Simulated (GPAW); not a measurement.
# Screening of a field by IrCl3 monolayer, part 2 of 2

Aim: the dipole that a field along the normal induces in IrCl3 monolayer.

GPAW 26.7.0; GPAW, PAW setups; layer in a repeated cell with vacuum, relaxation of atoms and in-plane cell (the session's first sound run).

So far. Step 8 (In a field): The dipole is now 0.0721 e Å, against 0.0013 in the run without a field.

**9. Field on**

Level of this step: GPAW, PAW setups; slab in vacuum (GPAW).

Contents of run.py:

```python
import json
import numpy as np
from ase import Atoms
from gpaw import GPAW, PW
from gpaw.external import ConstantElectricField

slab = Atoms(
    ['Cl', 'Cl', 'Cl', 'Ir', 'Ir', 'Cl', 'Cl', 'Cl'],
    positions=[
        [3.95632, -0.00000, 7.00000],
        [-1.97816, 3.42628, 7.00000],
        [1.08452, 1.87845, 7.00000],
        [-0.00000, 3.53648, 8.29532],
        [3.06269, 1.76825, 8.29532],
        [2.16906, -0.00000, 9.59064],
        [-1.08452, 1.87845, 9.59064],
        [1.97816, 3.42628, 9.59064]],
    cell=[[6.12537, -0.0, 0.0], [-3.06268, 5.30473, 0.0], [0.0, 0.0, 16.5906]],
    pbc=[True, True, False])

slab.calc = GPAW(mode=PW(400), xc='PBE', kpts={'size': (6, 6, 1), 'gamma': True},
                 occupations={'name': 'fermi-dirac', 'width': 0.05}, nbands='160%',
                 convergence={'density': 1e-05}, maxiter=200,
                 poissonsolver={'dipolelayer': 'xy'},
                 external=ConstantElectricField(0.2, [0, 0, 1]),
                 symmetry={'tolerance': 1e-3}, txt='slab.txt')
result = {}
energy = slab.get_potential_energy()
fermi = slab.calc.get_fermi_level()
v = slab.calc.get_electrostatic_potential().mean((0, 1)) - fermi
n = slab.calc.get_pseudo_density().mean((0, 1))
L = slab.cell[2, 2]
z = np.arange(len(v)) * L / len(v)
low, high = slab.positions[:, 2].min(), slab.positions[:, 2].max()
below, above = np.interp([low - 4.8, high + 4.8], z, v)
slopes = [np.interp(x, z, np.gradient(v, z)) for x in (low - 4.8, high + 4.8)]
eps = np.array([[slab.calc.get_eigenvalues(k, s) for k in range(len(slab.calc.get_ibz_k_points()))]
                for s in range(slab.calc.get_number_of_spins())]) - fermi
top, bottom = eps[eps < 0].max(), eps[eps > 0].min()
dipole = slab.get_dipole_moment()[2]
print(f'energy {energy:.4f} eV, Fermi level {fermi:.4f} eV, dipole {dipole:.5f} e A')
print(f'potential 4.8 A off the faces, from the Fermi level: lower {below:.4f} eV, upper {above:.4f} eV')
print(f'slope of the potential there: lower {slopes[0]:.5f}, upper {slopes[1]:.5f} eV/A')
print(f'nearest levels on the mesh: {top:.4f} and {bottom:.4f} eV')
print('magnetic moment', round(slab.get_magnetic_moment(), 3))
result.update(energy=energy, fermi=fermi, dipole=dipole, below=below, above=above, slopes=slopes, edges=[top, bottom],
              z=z.tolist(), v=v.tolist(), n=n.tolist(), positions=slab.positions.tolist(),
              forces=slab.get_forces(apply_constraint=False).tolist(), moments=slab.get_magnetic_moments().tolist())
json.dump(result, open('result.json', 'w'))
```

Started as:

```console
$ OMP_NUM_THREADS=1 OPENBLAS_NUM_THREADS=1 python run.py
```

Log:

```text
energy -33.4082 eV, Fermi level -1.8782 eV, dipole 0.14421 e A
potential 4.8 A off the faces, from the Fermi level: lower 5.5772 eV, upper 4.7738 eV
slope of the potential there: lower 0.00001, upper 0.00015 eV/A
nearest levels on the mesh: -0.9798 and 1.0054 eV
magnetic moment 0.0
```

Elapsed: 3.9 min, on 1 thread of Intel Xeon at 2.60GHz (Ice Lake), shared host; peak memory 0.52 GiB.

The dipole is now 0.144 e Å, against 0.0013 in the run without a field.

**10. In a field**

Changes to run.py since step 9:

```diff
@@ -24,3 +24,3 @@
                  poissonsolver={'dipolelayer': 'xy'},
-                 external=ConstantElectricField(0.2, [0, 0, 1]),
+                 external=ConstantElectricField(0.3, [0, 0, 1]),
                  symmetry={'tolerance': 1e-3}, txt='slab.txt')
```

Log:

```text
energy -33.4262 eV, Fermi level -1.8796 eV, dipole 0.21636 e A
potential 4.8 A off the faces, from the Fermi level: lower 5.7803 eV, upper 4.5749 eV
slope of the potential there: lower 0.00005, upper 0.00019 eV/A
nearest levels on the mesh: -0.9796 and 1.0049 eV
magnetic moment 0.0
```

Elapsed: 3.7 min, on 1 thread; peak memory 0.53 GiB.

Electrostatic potential energy of an electron (without an applied field's), less the Fermi level, planar mean against z:

| z (Å) | electrostatic potential energy of an electron (without an applied field's), less the Fermi level, planar mean (eV) |
| --- | --- |
| 0.0 | 5.18 |
| 0.5 | 5.78 |
| 1.0 | 5.78 |
| 1.5 | 5.78 |
| 2.0 | 5.78 |
| 2.5 | 5.78 |
| 3.0 | 5.78 |
| 3.5 | 5.78 |
| 4.0 | 5.78 |
| 4.5 | 5.77 |
| 5.0 | 5.72 |
| 5.5 | 5.49 |
| 6.0 | 4.28 |
| 6.5 | -1.90 |
| 7.0 | -14.3 |
| 7.5 | -5.75 |
| 8.0 | -7.90 |
| 8.5 | -9.09 |
| 9.0 | -5.39 |
| 9.5 | -14.5 |
| 10.0 | -5.14 |
| 10.5 | 2.68 |
| 11.0 | 4.24 |
| 11.5 | 4.51 |
| 12.0 | 4.56 |
| 12.5 | 4.57 |
| 13.0 | 4.57 |
| 13.5 | 4.58 |
| 14.0 | 4.57 |
| 14.5 | 4.58 |
| 15.0 | 4.58 |
| 15.5 | 4.58 |
| 16.0 | 4.58 |

The dipole is now 0.216 e Å, against 0.0013 in the run without a field.

**11. The series**

The members are put on one axis.

This step: induced dipole against applied field (GPAW 26.7.0).

Dipole along the normal against field:

| field (V/Å) | dipole along the normal (e·Å) |
| --- | --- |
| -0.200 | -0.144 |
| -0.100 | -0.0721 |
| -0.050 | -0.0360 |
| 0.000 | 0.00127 |
| 0.050 | 0.0360 |
| 0.100 | 0.0721 |
| 0.200 | 0.144 |
| 0.300 | 0.216 |

**12. Outcome**

- work function, upper and lower face (Fermi level placed in the gap by the smearing): 5.172 and 5.179 eV
- ionisation energy from the upper face (highest filled level on the mesh): 6.15 eV
- electron affinity from the upper face (lowest empty Kohn-Sham level on the mesh): 4.16 eV
- dipole along the normal: 0.00127 e Å
- induced dipole per field: 0.721 e Å per V/Å
- out-of-plane polarisability per area, α/(ε0 A): 4.02 Å

The field induces 0.721 e Å per V/Å, a polarisable thickness α/(ε0 A) of 4.02 Å beside 2.59 Å between the outermost nuclei. A perfect conductor would give the distance between its two image planes; a dielectric of thickness t gives t(1 - 1/ε). The levels nearest the Fermi level on the mesh lie 1.99 eV apart, so the slab is gapped there: the smearing puts the Fermi level inside the gap, and from either face the ionisation energy is the work function plus 0.98 eV. Both are Kohn-Sham levels on the mesh, and semilocal gaps are too small, so the affinity tends to come out too large and the ionisation energy too small. The induced dipole is linear in the field over this range. With elements this heavy, spin-orbit coupling can move band edges by tenths of an eV. The small printed dipole stands for a step of -7.0 meV from the lower to the upper face, and the probes find -6.6 meV; values this small are near the numerical noise of both. The layer's cell and atoms come from the relaxation; spin-orbit coupling and temperature are left out.

[Logs are printed without paths, hosts, clocks, repeated set-up lines and the standing remarks that a program may print on its own settings, such as how far it seeks lower states.]

[Hosts, paths, dates, database ids (printed as entryN), source tags and the programs' standing remarks are cut or masked in the printed files.]
